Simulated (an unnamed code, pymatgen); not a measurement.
## An unknown phase: cell and symmetry from its lines

A single-phase powder gives the lines below with X-rays of λ = 0.3542 Å. It contains Cd and Mo. Its calculated density is 9.40 g/cm³.

Simulated with pymatgen: kinematic powder X-ray diffraction, neutral independent atoms without anomalous dispersion, Lorentz-polarisation factor of an unpolarised beam without monochromator; isotropic B of 0.49 Å² (Cd) and 0.68 Å² (Mo). Listed are lines of intensity 2 or more between 2° and 25°.

```csv
2θ (°),I
8.287,100.0
9.571,50.0
13.552,34.2
15.905,39.9
16.617,11.4
19.210,5.1
20.953,14.5
21.503,13.1
23.584,9.0
```

Q: What are the crystal system, the lattice parameters and the possible space groups?

Take 1/d² = (2 sin θ/λ)² for each line. The values are whole multiples N of one number, 0.055480 Å⁻², so the metric is cubic with N = h² + k² + l².

```
2θ (°)  1/d² (Å⁻²)   N  hkl  a = d√N (Å)
 8.287     0.16645   3  111       4.2453
 9.571     0.22190   4  200       4.2457
13.552     0.44385   8  220       4.2455
15.905     0.61029  11  311       4.2455
16.617     0.66576  12  222       4.2455
19.210     0.88765  16  400       4.2456
20.953     1.05416  19  331       4.2455
21.503     1.10956  20  420       4.2456
23.584     1.33153  24  422       4.2455
```

Cell: a = 4.246 Å; volume 76.5 Å³.

A caution: the listed lines alone also index on a primitive cell 4 times smaller. The lines that need the cell above are too weak to be listed or lie outside the range, so it follows only from the chemistry or from better data.

In the true cell: In the true structure no condition holds for general hkl: the lattice is primitive. The space group sets no further condition on zones or rows. Absences alone leave P23, Pm-3, P432, P-43m and Pm-3m; intensities must choose among them. The listed lines don't settle it: they also obey conditions that the true group lacks (for one, hkl: h, k, l all odd or all even), since the lines that break them are weak, overlapped or out of range. Groups such as F23, Fm-3, F432, F-43m, Fm-3m, Pn-3, Pn-3m and Pa-3, each with conditions of its own, can't be excluded from this list.

The cell's mass is ρV/1.6605 = 433 u, which 1 × Cd3Mo (433.17 u each) matches.

The pattern was computed from this structure, Cd₃Mo, Pm-3m (no. 221):

| site | atom | x | y | z |
| --- | --- | --- | --- | --- |
| 3c | Cd | 1/2 | 1/2 | 0 |
| 1a | Mo | 0 | 0 | 0 |

A made-up structure: cell and coordinates come from a PBE relaxation of a made-up starting structure.

Measured cost of the runs behind these results (Cd3Mo), all on 4 threads of Arm Neoverse V1, shared host:

| program | run | level | atoms | k-mesh | cutoff | wall time |
| --- | --- | --- | --- | --- | --- | --- |
| pymatgen | X-ray powder pattern | – | – | – | – | 1.5 s |
| unnamed code | cell relaxation | PBE | 4 | 6×6×6 | 420 eV | 4.4 s |

[Logs are printed without paths, hosts, clocks, repeated set-up lines and the standing remarks that a program may print on its own settings, such as how far it seeks lower states.]

[A formula made up here can match a known compound.]
